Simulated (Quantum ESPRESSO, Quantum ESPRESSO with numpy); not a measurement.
Computed results, one entry a study.

```
! title: Mg2SO (invented, alpha-NaFeO2 type): band edges, effective masses and transport
! method: DFT PBE, scalar-relativistic, plane waves, GBRV ultrasoft pseudopotentials
! program: Quantum ESPRESSO 7.5 and Quantum ESPRESSO with numpy post-processing
! settings of one run: cutoff 45 Ry, 9×9×9 k-mesh, fixed occupations, SCF threshold 1.00e-11 Ry
! cost: 6 runs, 8.1 min in all on 4 MPI ranks of Arm Neoverse V1, shared host (the runs of this entry)
! notes: The structure was built from a prototype and need not be the compound’s stable phase. Semilocal functionals usually give gaps that are too small, and light masses that are too light along with them. The structure was built on a prototype and is not known to exist; its stability against other structures was not tested.
! gap: 0.966 eV, direct
! valence-band maximum: Γ
! conduction-band minimum: Γ
! electron masses (mₑ): 0.212, 0.304, 0.304
! hole masses along [100], from the top branch down (mₑ): 1.12, 0.199
! hole masses along [001], from the top branch down (mₑ): 9.63, 9.63
! Seebeck coefficient at 300 K, p-type 1e19 cm⁻³ (x, y, z): 443, 443, 369 µV/K
CELL_PARAMETERS angstrom
1.68259 0.97144 5.54521
-1.68259 0.97144 5.54521
0.00000 -1.94289 5.54521
ATOMIC_POSITIONS crystal
O 0.00000 0.00000 0.00000
S 0.50000 0.50000 0.50000
Mg 0.26146 0.26146 0.26146
Mg 0.73854 0.73854 0.73854
```

[Launcher and loader lines and one remark on files are left out of these logs.]

[Logs are printed without paths, hosts, clocks, repeated set-up lines and the standing remarks that a program may print on its own settings, such as how far it seeks lower states.]

[Hosts, paths, dates, database ids (printed as entryN), source tags and the programs' standing remarks are cut or masked in the printed files.]
